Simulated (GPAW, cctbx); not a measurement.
# Reading charge transfer from structure factors

(TiC)2(NbC)2, P4/nmm (no. 129, origin choice 1), a = 3.1226 Å, b = 3.1226 Å, c = 8.8221 Å, α = 90.00°, β = 90.00°, γ = 90.00°.

```csv
atom,mult.,x,y,z
Nb1,2,1/2,0,0.3675
Ti1,2,1/2,0,0.8804
C1,2,0,1/2,0.8779
C2,2,0,1/2,0.3714
```

The cell is a (TiC)2(NbC)2 superlattice along [001] of the rock-salt type, started at the mean lattice constant and relaxed freely, with no substrate.

Absolute values of the static structure factors of the conventional cell from DFT (PBE, GPAW) against free spherical atoms, in electrons:

```csv
hkl,d (Å),free atoms,crystal
001,8.822,22.42,22.26
002,4.411,4.48,4.47
101,2.944,26.66,26.36
003,2.941,33.38,33.19
102,2.549,82.35,80.67
110,2.208,105.26,105.53
004,2.205,103.79,104.02
111,2.142,19.15,19.02
103,2.141,14.09,14.06
112,1.974,3.71,3.71
```

**Question.** Which way does charge move, and which reflections show it best?

Project each element's phase sum on the total phase. |F| rises if density moves to atoms that scatter in phase and falls if it moves to atoms that scatter against it; the rule is for low angles, since changes of shape take over beyond. Where all elements are in phase the terms compete, and the compactness of the donor's and the acceptor's density matters too.

| hkl | Nb in phase | Ti in phase | C in phase | change (e) | (%) |
| --- | --- | --- | --- | --- | --- |
| 001 | +1.3 | -1.5 | -0.1 | -0.16 | -0.7 |
| 002 | +0.2 | -0.1 | 0.0 | -0.01 | -0.2 |
| 101 | +1.5 | -1.4 | -0.1 | -0.30 | -1.1 |
| 003 | +1.6 | -1.3 | +0.2 | -0.20 | -0.6 |
| 102 | +2.0 | +2.0 | -4.0 | -1.68 | -2.0 |
| 110 | +2.0 | +2.0 | +4.0 | +0.27 | +0.3 |
| 004 | +2.0 | +2.0 | +4.0 | +0.24 | +0.2 |
| 111 | +1.3 | -1.5 | -0.1 | -0.14 | -0.7 |

Low-angle reflections that set elements apart and change by more than 0.05 e: 001, 101, 003, 102 and 111 (002 hardly moves and tells little). The signs fit a gain of density on C and a loss on Nb and Ti. The best witness is 102, -2.0 %, where C enters with -4.0. The real-space density agrees: Voronoi charges Nb +0.68, Ti +0.35, C -0.52 e. The shortest bond, Ti–C, has Δρ = +0.09 e/Å³ at its midpoint, on a slope that rises towards one atom.

Wall times of the underlying runs (TiNbC2), on shared hosts:

| program | run | level | atoms | k-mesh | cutoff | hardware | wall time |
| --- | --- | --- | --- | --- | --- | --- | --- |
| GPAW | relaxation | PBE | 8 | 7×7×3 | 670 eV | 4 MPI ranks of Arm Neoverse V1 | 2.1 min |
| GPAW | SCF and density | PBE | 8 | 8×8×3 | 550 eV | 4 MPI ranks of Arm Neoverse V1 | 34 s |
| cctbx | structure factors | – | – | – | – | 1 thread of Arm Neoverse V1 | 0.3 s |

Each time is that of one step. Some steps read the files of earlier runs, which need not all be listed here.

[Outputs are excerpts: Python notices, other lines and further rows are left out; steps that failed or that the build refused (PBEsol, TPSS) are not shown.]

[Logs are printed without paths, hosts, clocks, repeated set-up lines and the standing remarks that a program may print on its own settings, such as how far it seeks lower states.]
